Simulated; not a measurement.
# Sensitivity of the G0W0 gap of Ge2WN4 (MoSi2N4-type monolayer)

Aim: change settings of a G0W0 run on Ge2WN4 (MoSi2N4-type monolayer) and see what moves.

Calculated with an electronic-structure code; G0W0 on PBE, plane waves, PAW; PAW set soft_1.

In doubt: GW ran without a cut-off Coulomb interaction for the vacuum (step 4), so the values of those runs are not to be relied on.

## (1) The structure

The cell holds 7 atoms: 1 W, 4 N and 2 Ge. Cell: a = 3.023 Å, b = 3.023 Å, c = 38.000 Å, α = 90.0°, β = 90.0°, γ = 120.0°. Vacuum lies along c.

Structure file:

```cif
data_structure
_symmetry_space_group_name_H-M 'P 1'
_symmetry_Int_Tables_number 1
_cell_length_a 3.0226
_cell_length_b 3.0226
_cell_length_c 38.0000
_cell_angle_alpha 90.000
_cell_angle_beta 90.000
_cell_angle_gamma 120.000
_cell_volume 300.65
loop_
_atom_site_label
_atom_site_type_symbol
_atom_site_fract_x
_atom_site_fract_y
_atom_site_fract_z
_atom_site_occupancy
W1 W 0.00000 0.00000 0.50000 1
N2 N 0.33333 0.66667 0.53203 1
N3 N 0.33333 0.66667 0.46797 1
Ge4 Ge 0.33333 0.66667 0.58143 1
Ge5 Ge 0.33333 0.66667 0.41857 1
N6 N 0.66667 0.33333 0.59762 1
N7 N 0.66667 0.33333 0.40238 1
```

The structure was relaxed with PBE. The runs that relaxed it are not among those shown. Spin-orbit coupling is left out unless a step names it. The Coulomb interaction is cut off across the vacuum.

## (2) The base run: 3×3×1 mesh, 166 empty bands, screening to 39 eV, PAW set soft_1 files

G0W0 replaces the xc potential by the self-energy, built once from these orbitals. Only a window of levels is corrected, while the sums run over the empty bands that the input names. This step takes PAW set soft_1 files.

The input, input.yaml:

```yaml
crystal:
  lattice:
    - [3.0225679901, 0.0, 0.0]
    - [-1.511283995, 2.6176206641, 0.0]
    - [0.0, 0.0, 38.0]
  atoms:
    - { symbol: W, position: [0.0, 0.0, 0.5] }
    - { symbol: "N", position: [0.3333333333, 0.6666666667, 0.5320268673] }
    - { symbol: "N", position: [0.3333333333, 0.6666666667, 0.4679731327] }
    - { symbol: Ge, position: [0.3333333333, 0.6666666667, 0.5814330809] }
    - { symbol: Ge, position: [0.3333333333, 0.6666666667, 0.4185669191] }
    - { symbol: "N", position: [0.6666666667, 0.3333333333, 0.5976206751] }
    - { symbol: "N", position: [0.6666666667, 0.3333333333, 0.4023793249] }
  periodic: [true, true, false]
kpoints:
  mp_grid: { grid: [3, 3, 1] }
hamiltonian:
  xc: pbe
  pseudopotentials: { kind: paw, paw: { folder: soft_1 } }
scf:
  occupations: { method: fixed }
gw:
  n_empty_bands: 166
  ecut_chi: 39.0
  qp_bands: [v2, c2]
  qp_kpoints: band_edges
  screening: { model: contour_deformation }
```

The run is started by

```bash
> dft run input.yaml --threads 4 --pin off --max-ram 17510MiB --backend cpu --events-out ev --progress --plain --runs-dir out
```

Numbers of over 12 decimals in the logs are rounded to 6 here.

Log:

```text
Engine: dft, aarch64-unknown-linux-gnu
Pseudopotentials: kind: paw
Pseudopotential: W, paw, valence charge 14, recommended cutoff 420 eV (normal), soft_1/W.paw
Pseudopotential: N, paw, valence charge 5, recommended cutoff 420 eV (normal), soft_1/N.paw
Pseudopotential: Ge, paw, valence charge 14, recommended cutoff 420 eV (normal), soft_1/Ge.paw
Functional definition: PBE
  parameter kappa = 0.804
  parameter beta = 0.066725
  exchange = pbe_x(kappa = kappa, mu = beta*pi^2/3)
  correlation = pbe_c(beta = beta)
Crystal: 7 atoms, lattice volume = 300.654 Å³
Basis set: ecut = 420 eV, 5767 PW (Γ)
Bands: 38, of which v1, the nominal top of the filled ones, is band 31 counted from 1 (30 counted from 0)
Symmetry: 12 space group operations
Space group: P-6m2 (ITA 187), of the structure as read, at distance tolerance 6.7e-5 Å
k-points: 3 of 9 (time reversal used)
Non-local potential: W, projectors of the file, l = 0: 3, l = 1: 2, l = 2: 2, l = 3: 1
Non-local potential: N, projectors of the file, l = 0: 2, l = 1: 2, l = 2: 1
Non-local potential: Ge, projectors of the file, l = 0: 2, l = 1: 2, l = 2: 3, l = 3: 1
PAW form: soft (Blöchl's): semilocal exchange-correlation on the pseudo side does not see the compensation charge
PAW one-centre angular grid: W, 590 points (default); XC on 64 Gauss nodes
PAW one-centre angular grid: N, 110 points (default); XC on 64 Gauss nodes
PAW one-centre angular grid: Ge, 590 points (default); XC on 64 Gauss nodes
Initial density: superposition of atomic densities (neutral atoms: chi_scale 0, normalization atom)
Initial wavefunctions: pseudopotential atomic-orbital guess
Functional: x = pbe(κ = 0.804, μ = 0.219515), c = pbe(β = 0.066725)
SCF iter   1: F=—  HF=-20520.114678 eV  |F-HF|=—  |Δ(HF+E_count)|=         —  Δρ=8.87e-2  dr2=2.70e1  ethr=3.10e-3  ⟨swp⟩=7.0  Hψ=603  notcnv=0  defer=14
preconditioner: auto → Resta (q_TF=auto, 2.097 Å⁻¹)  ε∞=1.8  [insulator: Δε(μ)=1.414 eV  Ē_g=17.894 eV  n_scr=24 (ndim 8)  ℏωp=15.7 eV  f_vac=0.715  ε∞_Penn≈1.8  vacuum switching on, ρ_ref=2.3e-2 e/Å³]
SCF iter   2: F=—  HF=-20514.578993 eV  |F-HF|=—  |Δ(HF+E_count)|=    5.54e0  Δρ=4.88e-2  dr2=1.00e1  ethr=3.10e-3  ⟨swp⟩=5.3  Hψ=373  notcnv=0  defer=12
SCF iter   3: F=—  HF=-20513.139229 eV  |F-HF|=—  |Δ(HF+E_count)|=    1.44e0  Δρ=1.73e-2  dr2=1.37e0  ethr=3.10e-3  ⟨swp⟩=5.0  Hψ=302  notcnv=0  defer=15
SCF iter   4: F=—  HF=-20512.979030 eV  |F-HF|=—  |Δ(HF+E_count)|=   1.60e-1  Δρ=9.98e-3  dr2=1.60e-1  ethr=2.21e-3  ⟨swp⟩=2.7  Hψ=163  notcnv=0  defer=15
SCF iter   5: F=—  HF=-20512.996587 eV  |F-HF|=—  |Δ(HF+E_count)|=   1.76e-2  Δρ=5.63e-3  dr2=1.24e-1  ethr=2.58e-4  ⟨swp⟩=3.7  Hψ=259  notcnv=0  defer=15
[...]
SCF iter  11: F=-20512.975227 eV  HF=-20512.975227 eV  |F-HF|=6.89e-9  |Δ(HF+E_count)|=   1.03e-8  Δρ=1.54e-6  dr2=4.41e-9  ethr=1.61e-10  ⟨swp⟩=18.3  Hψ=528  notcnv=0
SCF 1 converged in 11 iterations: F = -20512.975227 eV  dr2 = 4.41e-9
[...]
NSCF: frozen V_eff on 3 k-points
G₀W₀ screening: q 1/3
[... further progress lines ...]
NSCF: frozen V_eff on 1 k-points
SCF converged after 11 iterations
Free energy (F): -20512.975227 eV
Harris-Foulkes:  -20512.975227 eV  (|F-HF|=6.89e-9)
Internal energy: -20512.975227 eV  (E = F + TS)
E sigma→0 (E₀):  -20512.975227 eV
Fermi energy:    -5.531917 eV
--- Per-component energies (eV) ---
  E_band       = -1490.565727
  E_kinetic    = 1120.259713
  E_local      = -289213.532565  (includes V_loc(G=0)·N_el)
  E_nonlocal   = 561.209771
  E_hartree    = 143772.996271
  E_xc         = -645.671104
  E_vxc        = -659.422452  (∫ρ·V_xc dr)
  E_paw        = -13127.683699  (= ΣΔE_a)
  E_vpaw       = -845.074206  (= ΣTr[D̂ρ^β])
  E_aug_tail   = 0.003577  (compensation charges beyond the density's cutoff)
  E_ewald      = 137019.442809
  E_smearing   = -0.000000  (= −TS)
  E_closure    = 0.000000  (closes the sum)
  Σ components = -20512.975227   (vs F -20512.975227, Δ=0.00e0)
--- Band table (eV) ---
  k-point 0: bands = [... 27 lower, -8.2708, -8.2708, -7.5636, -5.5319, -3.6093, -3.5742, -2.6213, -2.6213, ... 3 higher]
  k-point 1: bands = [... 27 lower, -8.6438, -8.6052, -7.6755, -6.8352, -2.9242, -2.7322, -2.5567, -1.9833, ... 3 higher]
  k-point 2: bands = [... 27 lower, -8.7957, -8.0833, -7.9415, -6.1179, -4.3190, -1.9135, -1.1170, -0.4169, ... 3 higher]
--- G₀W₀: contour deformation, 7 samples at zero and on the imaginary axis and 1 off it, 9 q-points, 166 empty bands' worth ---
  eigenvalues of the whole cell's RPA ε∞ on this k-mesh (on a slab, of 1 + 4πα/V) = 1.2180, 4.8049, 4.8049; static W/v taken at q = 0 is 0.343159
  gw.qp_kpoints: band_edges: 3 of 3 stored k-points solved, in 1 pass; an edge of the gap read off the rows below is read off those points alone
    ik  band        ε_KS         Σx   Σc(E_QP)       V_xc       Z   E_QP_lin       E_QP  E_QP is
     0    30     -7.5636   -21.1876     3.7050   -17.6300  0.7131    -7.4158    -7.4163  root
     0    31     -5.5319   -19.2057     1.0239   -18.9181  0.7420    -4.8070    -4.7956  root
     0    32     -3.6093   -12.7828    -3.9696   -17.6845  0.7372    -2.6495    -2.6771  root
     0    33     -3.5742   -12.5414    -3.8943   -17.2729  0.7473    -2.7008    -2.7370  root
     1    30     -7.6755   -21.5346     3.8821   -17.8062  0.7222    -7.5226    -7.5218  root
     1    31     -6.8352   -19.7195     1.9966   -17.9680  0.7263    -6.5924    -6.5902  root
     1    32     -2.9242   -14.3866    -3.9565   -19.2124  0.7318    -2.0126    -2.0549  root
     1    33     -2.7322   -10.8119    -4.3147   -15.8540  0.7492    -1.9783    -2.0048  root
     2    30     -7.9415   -21.2871     4.1425   -17.0534  0.7079    -8.0331    -8.0327  root
     2    31     -6.1179   -20.9582     1.9476   -19.4164  0.7343    -5.7168    -5.7121  root
     2    32     -4.3190   -15.7742    -3.6836   -20.3276  0.7275    -3.4047    -3.4492  root
     2    33     -1.9135   -14.9185    -4.5022   -20.4210  0.7304    -0.8605    -0.9132  root
```

Run time: 18 s. Hardware: 4 threads of Arm Neoverse V1, shared host; peak memory 1.2 GiB.

This step gave:

```yaml
bands_summed: 197
plane_waves_in_the_screening_matrix: 189
q_points_in_the_mesh: 9
g0w0_gap_on_the_mesh: 1.346 eV
k_of_the_valence_top: 0, 0, 0
k_of_the_conduction_bottom: 0.3333, 0.3333, 0
starting_gap_on_the_mesh: 1.213 eV
z_at_the_valence_top: 0.7420
z_at_the_conduction_bottom: 0.7275
least_direct_g0w0_gap_on_the_computed_points: 2.059 eV
```

The gap on the mesh goes from 1.21 eV to 1.35 eV, a correction of +0.13 eV. Between the two edge states, bare exchange in place of the xc potential would open the gap by 4.84 eV, and correlation takes back 4.71 eV.

## (3) Variant: taller cell

The cell differs from the one that the last finished run ended in (c 38.000 → 50.000 Å).

The input, input.yaml:

```yaml
crystal:
  lattice:
    - [3.0225679901, 0.0, 0.0]
    - [-1.511283995, 2.6176206641, 0.0]
    - [0.0, 0.0, 50.0]
  atoms:
    - { symbol: W, position: [0.0, 0.0, 0.5] }
    - { symbol: "N", position: [0.3333333333, 0.6666666667, 0.5243404192] }
    - { symbol: "N", position: [0.3333333333, 0.6666666667, 0.4756595808] }
    - { symbol: Ge, position: [0.3333333333, 0.6666666667, 0.5618891415] }
    - { symbol: Ge, position: [0.3333333333, 0.6666666667, 0.4381108585] }
    - { symbol: "N", position: [0.6666666667, 0.3333333333, 0.5741917131] }
    - { symbol: "N", position: [0.6666666667, 0.3333333333, 0.4258082869] }
  periodic: [true, true, false]
kpoints:
  mp_grid: { grid: [3, 3, 1] }
hamiltonian:
  xc: pbe
  pseudopotentials: { kind: paw, paw: { folder: soft_1 } }
scf:
  occupations: { method: fixed }
gw:
  n_empty_bands: 218
  ecut_chi: 39.0
  qp_bands: [v2, c2]
  qp_kpoints: band_edges
  screening: { model: contour_deformation }
```

Log:

```text
[...]
Crystal: 7 atoms, lattice volume = 395.597 Å³
Basis set: ecut = 420 eV, 7595 PW (Γ)
Bands: 38, of which v1, the nominal top of the filled ones, is band 31 counted from 1 (30 counted from 0)
[... 1 set-up line as in the run before ...]
[...]
k-points: 3 of 9 (time reversal used)
[...]
SCF iter   1: F=—  HF=-20520.115756 eV  |F-HF|=—  |Δ(HF+E_count)|=         —  Δρ=7.74e-2  dr2=2.70e1  ethr=3.10e-3  ⟨swp⟩=6.3  Hψ=571  notcnv=0  defer=12
[...]
SCF iter  11: F=-20512.975153 eV  HF=-20512.975153 eV  |F-HF|=7.73e-9  |Δ(HF+E_count)|=   1.77e-7  Δρ=2.41e-6  dr2=2.44e-8  ethr=1.61e-10  ⟨swp⟩=19.3  Hψ=614  notcnv=0
SCF 1 converged in 11 iterations: F = -20512.975153 eV  dr2 = 2.44e-8
[...]
NSCF: frozen V_eff on 3 k-points
G₀W₀ screening: q 1/3
[... further progress lines ...]
[...]
SCF converged after 11 iterations
Free energy (F): -20512.975153 eV
[...]
Internal energy: -20512.975153 eV  (E = F + TS)
E sigma→0 (E₀):  -20512.975153 eV
Fermi energy:    -5.531912 eV
[...]
--- Band table (eV) ---
  k-point 0: bands = [... 27 lower, -8.2708, -8.2708, -7.5636, -5.5319, -3.6093, -3.5742, -2.6213, -2.6213, ... 3 higher]
  k-point 1: bands = [... 27 lower, -8.6439, -8.6052, -7.6755, -6.8351, -2.9242, -2.7322, -2.5567, -1.9833, ... 3 higher]
  k-point 2: bands = [... 27 lower, -8.7957, -8.0833, -7.9415, -6.1179, -4.3190, -1.9135, -1.1170, -0.4169, ... 3 higher]
[...]
0    30     -7.5636   -21.1876     3.7036   -17.6299  0.7131    -7.4172    -7.4177  root
     0    31     -5.5319   -19.2056     1.0208   -18.9181  0.7419    -4.8100    -4.7987  root
     0    32     -3.6093   -12.7828    -3.9717   -17.6845  0.7372    -2.6520    -2.6794  root
     0    33     -3.5742   -12.5414    -3.8959   -17.2728  0.7472    -2.7028    -2.7387  root
     1    30     -7.6755   -21.5346     3.8803   -17.8062  0.7221    -7.5245    -7.5237  root
     1    31     -6.8351   -19.7195     1.9938   -17.9680  0.7263    -6.5951    -6.5929  root
     1    32     -2.9242   -14.3865    -3.9590   -19.2123  0.7317    -2.0154    -2.0574  root
     1    33     -2.7322   -10.8118    -4.3171   -15.8540  0.7492    -1.9808    -2.0071  root
     2    30     -7.9415   -21.2872     4.1405   -17.0535  0.7079    -8.0352    -8.0348  root
     2    31     -6.1179   -20.9583     1.9453   -19.4164  0.7342    -5.7190    -5.7144  root
     2    32     -4.3190   -15.7742    -3.6858   -20.3276  0.7274    -3.4071    -3.4514  root
     2    33     -1.9135   -14.9185    -4.5051   -20.4210  0.7303    -0.8639    -0.9161  root
```

Elapsed: 36 s, on 4 threads; peak memory 1.8 GiB.

The G0W0 gap on the mesh is 1.347 eV.

Against the base:

| setting | base | variant |
| --- | --- | --- |
| empty bands | 166 | 218 |
| cell height (Å) | 38.0 | 50.0 |

| quantity | variant | base |
| --- | --- | --- |
| starting gap on the mesh | 1.213 | 1.213 |
| G0W0 gap on the mesh | 1.347 | 1.346 |
| least direct G0W0 gap on the computed points | 2.060 | 2.059 |
| Z at the valence top | 0.742 | 0.742 |
| Z at the conduction bottom | 0.727 | 0.727 |

## (4) Variant: repeated sheets, Coulomb interaction not cut

The cell differs from the one that the last finished run ended in (c 50.000 → 19.400 Å).

The input, input.yaml:

```yaml
crystal:
  lattice:
    - [3.0225679901, 0.0, 0.0]
    - [-1.511283995, 2.6176206641, 0.0]
    - [0.0, 0.0, 19.4]
  atoms:
    - { symbol: W, position: [0.0, 0.0, 0.5] }
    - { symbol: "N", position: [0.3333333333, 0.6666666667, 0.5627330391] }
    - { symbol: "N", position: [0.3333333333, 0.6666666667, 0.4372669609] }
    - { symbol: Ge, position: [0.3333333333, 0.6666666667, 0.6595080966] }
    - { symbol: Ge, position: [0.3333333333, 0.6666666667, 0.3404919034] }
    - { symbol: "N", position: [0.6666666667, 0.3333333333, 0.6912157554] }
    - { symbol: "N", position: [0.6666666667, 0.3333333333, 0.3087842446] }
  periodic: [true, true, true]
kpoints:
  mp_grid: { grid: [3, 3, 1] }
hamiltonian:
  xc: pbe
  pseudopotentials: { kind: paw, paw: { folder: soft_1 } }
scf:
  occupations: { method: fixed }
gw:
  n_empty_bands: 84
  ecut_chi: 39.0
  qp_bands: [v2, c2]
  qp_kpoints: band_edges
  screening: { model: contour_deformation }
```

Log:

```text
[...]
Crystal: 7 atoms, lattice volume = 153.492 Å³
Basis set: ecut = 420 eV, 2933 PW (Γ)
Bands: 38, of which v1, the nominal top of the filled ones, is band 31 counted from 1 (30 counted from 0)
[... 1 set-up line as in the run before ...]
[...]
k-points: 3 of 9 (time reversal used)
[...]
SCF iter   1: F=—  HF=-20520.114891 eV  |F-HF|=—  |Δ(HF+E_count)|=         —  Δρ=1.24e-1  dr2=2.70e1  ethr=3.10e-3  ⟨swp⟩=6.0  Hψ=468  notcnv=0  defer=14
[...]
SCF iter  12: F=-20512.975833 eV  HF=-20512.975833 eV  |F-HF|=6.40e-8  |Δ(HF+E_count)|=   1.50e-7  Δρ=4.71e-6  dr2=7.27e-8  ethr=1.61e-10  ⟨swp⟩=10.3  Hψ=534  notcnv=0
SCF 1 converged in 12 iterations: F = -20512.975833 eV  dr2 = 7.27e-8
[...]
G₀W₀ screening: q 1/3
[... further progress lines ...]
[...]
SCF converged after 12 iterations
Free energy (F): -20512.975833 eV
[...]
Internal energy: -20512.975833 eV  (E = F + TS)
E sigma→0 (E₀):  -20512.975833 eV
Fermi energy:    4.078565 eV
[...]
--- Band table (eV) ---
  k-point 0: bands = [... 27 lower, 1.3396, 1.3396, 2.0468, 4.0786, 6.0010, 6.0362, 6.9893, 6.9893, ... 3 higher]
  k-point 1: bands = [... 27 lower, 0.9665, 1.0053, 1.9349, 2.7754, 6.6862, 6.8782, 7.0539, 7.6271, ... 3 higher]
  k-point 2: bands = [... 27 lower, 0.8147, 1.5269, 1.6688, 3.4927, 5.2916, 7.6970, 8.4935, 9.1936, ... 3 higher]
[...]
bands read: the sum over 115 bands ends inside a degenerate multiplet in 1 slot, whose members it reads at an even weight; the widest, k=0: bands 115 to 116 (counted from 1) at 1/2 each
[...]
0    30      2.0468   -21.3182     3.8458   -17.6297  0.7177     2.2048     2.2042  root
     0    31      4.0786   -19.5550     1.2659   -18.9175  0.7470     4.6994     4.7070  root
     0    32      6.0010   -12.7301    -3.9644   -17.6831  0.7422     7.0192     6.9896  root
     0    33      6.0362   -12.2621    -3.9857   -17.2744  0.7522     7.1191     7.0629  root
     1    30      1.9349   -21.7086     4.0410   -17.8063  0.7266     2.0730     2.0736  root
     1    31      2.7754   -19.8205     2.1748   -17.9680  0.7312     3.0939     3.0976  root
     1    32      6.6862   -14.2570    -3.9588   -19.2117  0.7368     7.7365     7.6822  root
     1    33      6.8782   -10.7279    -4.3016   -15.8537  0.7546     7.7346     7.7024  root
     2    30      1.6688   -21.3705     4.2710   -17.0536  0.7121     1.6228     1.6229  root
     2    31      3.4927   -21.0241     2.1222   -19.4164  0.7396     4.0007     4.0073  root
     2    32      5.2916   -15.7626    -3.6209   -20.3275  0.7327     6.2866     6.2355  root
     2    33      7.6970   -14.7973    -4.5018   -20.4208  0.7356     8.8864     8.8187  root
```

The job ended after 5.2 s (4 threads; peak memory 0.59 GiB).

Against the base:

| setting | base | variant |
| --- | --- | --- |
| empty bands | 166 | 84 |
| cell height (Å) | 38.0 | 19.4 |
| Coulomb cut-off | across the vacuum | none |

| quantity | variant | base |
| --- | --- | --- |
| starting gap on the mesh | 1.213 | 1.213 |
| G0W0 gap on the mesh | 1.528 | 1.346 |
| least direct G0W0 gap on the computed points | 2.228 | 2.059 |
| Z at the valence top | 0.747 | 0.742 |
| Z at the conduction bottom | 0.733 | 0.727 |

## (5) Summary of results

```
base                                         : 1.35 eV, 18 s
taller cell                                  : 1.35 eV, 36 s
repeated sheets, Coulomb interaction not cut : 1.53 eV, 5.2 s
```

**Reading.** Taller cell: the gap moves by +0.001 eV. The variant differs from the base in empty bands and cell height together, so the change can't be laid to one of them. Repeated sheets, Coulomb interaction not cut: the gap moves by +0.18 eV and the time by a factor of 0.29; such settings are too crude to quote. The variant differs from the base in empty bands, cell height and Coulomb cut-off together, so the change can't be laid to one of them. All runs here use a coarse mesh and modest cutoffs; they test settings and are not final values. Mesh or cutoff lie under what a gap needs, so these runs test behaviour and cost; their gaps are not to be quoted. The mesh in the plane is coarse for a sheet; gap and any exciton binding can still move on denser ones. The many-body steps are scalar-relativistic: spin-orbit coupling is not in them.

[Paths, hosts, dates, memory and timing lines, banners, echoed tables and standing remarks are left out of the program output.]

[Logs are printed without paths, hosts, clocks, repeated set-up lines and the standing remarks that a program may print on its own settings, such as how far it seeks lower states.]

[Runs of the session that timed out or met a known fault of the program may be left out.]

[Cells called generated may have been cut or substituted from an entry of the Crystallography Open Database or the Materials Project.]

[Hosts, paths, dates, database ids (printed as entryN), source tags and the programs' standing remarks are cut or masked in the printed files.]
